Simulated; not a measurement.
# linear Rh chain, moments started antiparallel: period, moment and channels by functional, part 4 of 4

How many channels does the linear Rh chain, moments started antiparallel carry, and how sure is the answer?

DFT PBE, plane waves, PAW; relaxation of a chain's period (the session's first sound run).

So far. Step 11 (Relaxing the period, cutoff 1197.3 eV): The cell's length comes to 4.493 Å, +0.2 % against the first run, with no moment. The two atoms stand evenly on a line, so the true period is half of it. That is -17 % against the start, more than a small adjustment. Step 12 (The relaxed wire): The cell's length comes to 4.487 Å, +0.0 % against the first run, with spin left out. The two atoms stand evenly on a line, so the true period is half of it.

### Step 14. Two-component spinors (continued)

Level of this step: DFT PBE, plane waves, fully relativistic PAW; channels of a perfect chain with spin-orbit coupling.

The slowest values at each energy, most degenerate partners merged, listed up to 1.5 1/Å. Im kz of the slowest decaying states against energy, zero at the Fermi level:

```csv
energy (eV),decay 1 (Å⁻¹),decay 2 (Å⁻¹),decay 3 (Å⁻¹),decay 4 (Å⁻¹)
-0.420,0.00671,1.18,1.18,1.21
-0.385,1.17,1.18,1.20,1.35
-0.350,1.17,1.17,1.20,1.34
-0.280,0.0793,1.16,1.17,1.19
-0.245,0.159,1.16,1.16,1.19
-0.210,0.210,1.16,1.16,1.18
-0.175,0.249,1.15,1.16,1.18
-0.140,0.283,1.15,1.15,1.18
-0.070,0.339,1.14,1.14,1.17
-0.035,0.362,1.14,1.14,1.16
0.000,0.384,1.13,1.14,1.16
0.035,0.405,1.13,1.13,1.16
0.070,0.111,0.424,1.12,1.13
0.140,0.219,0.459,1.12,1.12
0.175,0.255,0.475,1.11,1.12
0.210,0.286,0.490,1.11,1.11
0.245,0.314,0.504,1.10,1.11
0.280,0.338,0.518,1.10,1.10
0.350,0.382,0.544,1.09,1.10
0.385,0.402,0.556,1.09,1.09
0.420,0.420,0.568,1.09,1.09
```

The electronic bands at the labelled points (eV, zero at the Fermi level):

```csv
point,band 31,band 32,band 33,band 34,band 35,band 36,band 37,band 38
Γ,0.05,0.05,1.11,1.11,1.24,1.24,1.44,1.44
halfway,-0.17,-0.17,-0.13,-0.13,0.07,0.07,0.30,0.30
Z,-0.95,-0.95,-0.66,-0.66,-0.66,-0.66,0.69,0.69
```

At the computed energy nearest the Fermi level there are 10 spinor channels, and the thermal average gives 4.86 G₀.

### Step 15. A varied input: basis.ecutrho_ratio = 9 and scf.lower_state_search = "off"

This step: DFT PBE, plane waves, PAW; channels and complex bands of a perfect chain; changed: basis.ecutrho_ratio = 9, scf.lower_state_search = "off".

The atoms of the run on the perfect lead (PBE) are kept and the input is varied, to see whether the result depends on it. The ELF is not written this time.

File input.yaml:

```yaml
crystal:
  lattice:
    - [7.5, 0.0, 0.0]
    - [0.0, 7.5, 0.0]
    - [0.0, 0.0, 4.4854266334]
  atoms:
    - { symbol: Rh, position: [0.5, 0.5, 0.0] }
    - { symbol: Rh, position: [0.5, 0.5, 0.5] }
kpoints:
  mp_grid: { grid: [1, 1, 18] }
  band_path: { path: ["Γ", Z], npoints: 60 }
scf:
  occupations: { method: fermi_dirac, width: 0.05 }
  lower_state_search: "off"
hamiltonian:
  xc: pbe
output:
  transmission:
    e_range: [-2, 2]
    de: 0.035
    kmesh: [1, 1]
    reduced_basis: true
    leads: [[0, 0]]
  dos: { projected: true, e_range: [-6, 4] }
  write_potential: true
  write_density: true
  volumetric_format: npy
basis:
  ecutrho_ratio: 9
```

Launch:

```
$ dft run input.yaml --threads 4 --pin off --max-ram 8192MiB --backend cpu --events-out ev --progress --plain --runs-dir out
```

Numbers of over 12 decimals in the logs are rounded to 6 here.

The program printed:

```text
[...]
Crystal: 2 atoms, lattice volume = 252.305 Å³
Basis set: ecut = 420 eV, 4975 PW (Γ)
Bands: 21, of which v1, the nominal top of the filled ones, is band 17 counted from 1 (16 counted from 0)
Symmetry: 32 space group operations
[...]
k-points: 10 of 18
[...]
SCF iter   1: F=—  HF=-12799.351526 eV  |F-HF|=—  |Δ(HF+E_count)|=         —  Δρ=1.07e-2  dr2=1.89e-1  ethr=1.77e-3  ⟨swp⟩=6.3  Hψ=1007  notcnv=0
[...]
SCF iter   7: F=-12799.350446 eV  HF=-12799.350446 eV  |F-HF|=2.86e-8  |Δ(HF+E_count)|=   2.95e-7  Δρ=4.98e-6  dr2=5.85e-8  ethr=2.94e-10  ⟨swp⟩=5.0  Hψ=670  notcnv=0
SCF 1 converged in 7 iterations: F = -12799.350446 eV  dr2 = 5.85e-8
[...]
transmission: 6 of 36 steps passed
transmission: 12 of 36 steps passed
[...]
transmission: 36 of 36 steps passed
[...]
SCF converged after 7 iterations
Free energy (F): -12799.350446 eV
[...]
Internal energy: -12799.298167 eV  (E = F + TS)
E sigma→0 (E₀):  -12799.324307 eV
Entropy (-TS):   -0.052279 eV (-26.140 meV/atom)
Fermi energy:    -2.332528 eV
[...]
--- Band table (eV; the first three rows and the last of 10) ---
  k-point 0: bands = [... 13 lower, -3.3218, -2.3646, -2.3638, -1.1720, -0.9379, -0.9379, 0.8892, 0.8892]
  k-point 1: bands = [... 13 lower, -3.3021, -2.3759, -2.3751, -1.2137, -1.0414, -1.0414, 0.9714, 0.9714]
  k-point 2: bands = [... 13 lower, -3.2427, -2.4093, -2.4084, -1.3375, -1.3103, -1.3103, 1.1794, 1.1794]
  k-point 9: bands = [... 13 lower, -4.3157, -3.0631, -3.0631, -3.0598, -3.0598, -1.6002, -1.6002, 3.6817]
--- Transmission ---
  basis      : 497 plane waves across, 6 finite elements along
  points     : 1, standing for a mesh of 1 x 1
[...]
crystal 0  : Rh2, at the sites [0, 0], period 4.4854 Å: whole cells are its period
[...]
filled         : 23.2 meV over the level at which it is neutral
    channels       : 4.000000e0 a spin
[...]
```

Wall time 14 s (4 threads of Intel Xeon 6975P-C (Granite Rapids), shared host); peak memory 0.67 GiB; 38 s of CPU time.

This step gave:

```
energy at zero smearing                        : -12799.3243 eV
conductance of the lead as this run defines it : 4.452 G₀
```

Open channels of the lead, one spin against energy, zero at the Fermi level:

energy (eV), open channels of the lead, one spin and a bar from the least value:
```
   -2.000       3.00 ############
   -1.790       3.00 ############
   -1.615       3.00 ############
   -1.405       3.00 ############
   -1.195       5.00 ########################
   -0.985       6.00 ##############################
   -0.810       6.00 ##############################
   -0.600       6.00 ##############################
   -0.390       6.00 ##############################
   -0.215       6.00 ##############################
   -0.005       4.00 ##################
    0.205       4.00 ##################
    0.415       4.00 ##################
    0.590       4.00 ##################
    0.800       4.00 ##################
    1.010       4.00 ##################
    1.185       3.00 ############
    1.395       1.00 
    1.605       1.00 
    1.815       1.00
```

It took 14 s against 21 s for the run it varies, and the conductance is 4.45 G₀ against 4.45 G₀.

The channels at the energy nearest the Fermi level, one spin and conductance of the lead as this run defines it stay within 0.2 % plus 0.001 of the run it varies.

### Step 16. What came out

```json
{
 "cell length, PBE": "4.485 Å",
 "cell length, RPBE": "4.524 Å",
 "cell length, LDA": "4.381 Å",
 "cell length, r2SCAN": "4.425 Å",
 "cell length, PBE, NC files": "4.493 Å",
 "cell length, PBE, no spin": "4.487 Å",
 "conductance, PBE": "4.45 G₀",
 "conductance, RPBE": "4.35 G₀",
 "conductance, LDA": "4.78 G₀",
 "conductance, r2SCAN": "4.29 G₀",
 "conductance, with spin-orbit coupling": "4.86 G₀"
}
```

What this shows: Under PBE the cell's length is 4.49 Å, no moment survives, and it is a metal with 4 channels a spin next to the Fermi level, 4.45 G₀ at 300 K (4.29 to 4.78 over the functionals). The cell's length spans 3.3 % over the functionals, shortest under LDA and longest under RPBE. A perfect wire passes every open channel, so the conductance counts half a G₀ for each forward-moving state at the Fermi level, spin by spin; the value here is no such multiple, since a band edge lies within the thermal window. At the relaxed period it is a straight line with bonds of 2.24 Å, as the straight start enforces by symmetry. Transport is coherent and elastic here: the atoms are frozen, so scattering by vibrations plays no part. Conductances of a perfect chain off the multiples of half a G0 come from band edges within the thermal window; the square box also splits pairs of bands that an isolated chain keeps degenerate, which moves such edges.

[Logs are printed without paths, hosts, clocks, repeated set-up lines and the standing remarks that a program may print on its own settings, such as how far it seeks lower states.]

[Hosts, paths, dates, database ids (printed as entryN), source tags and the programs' standing remarks are cut or masked in the printed files.]
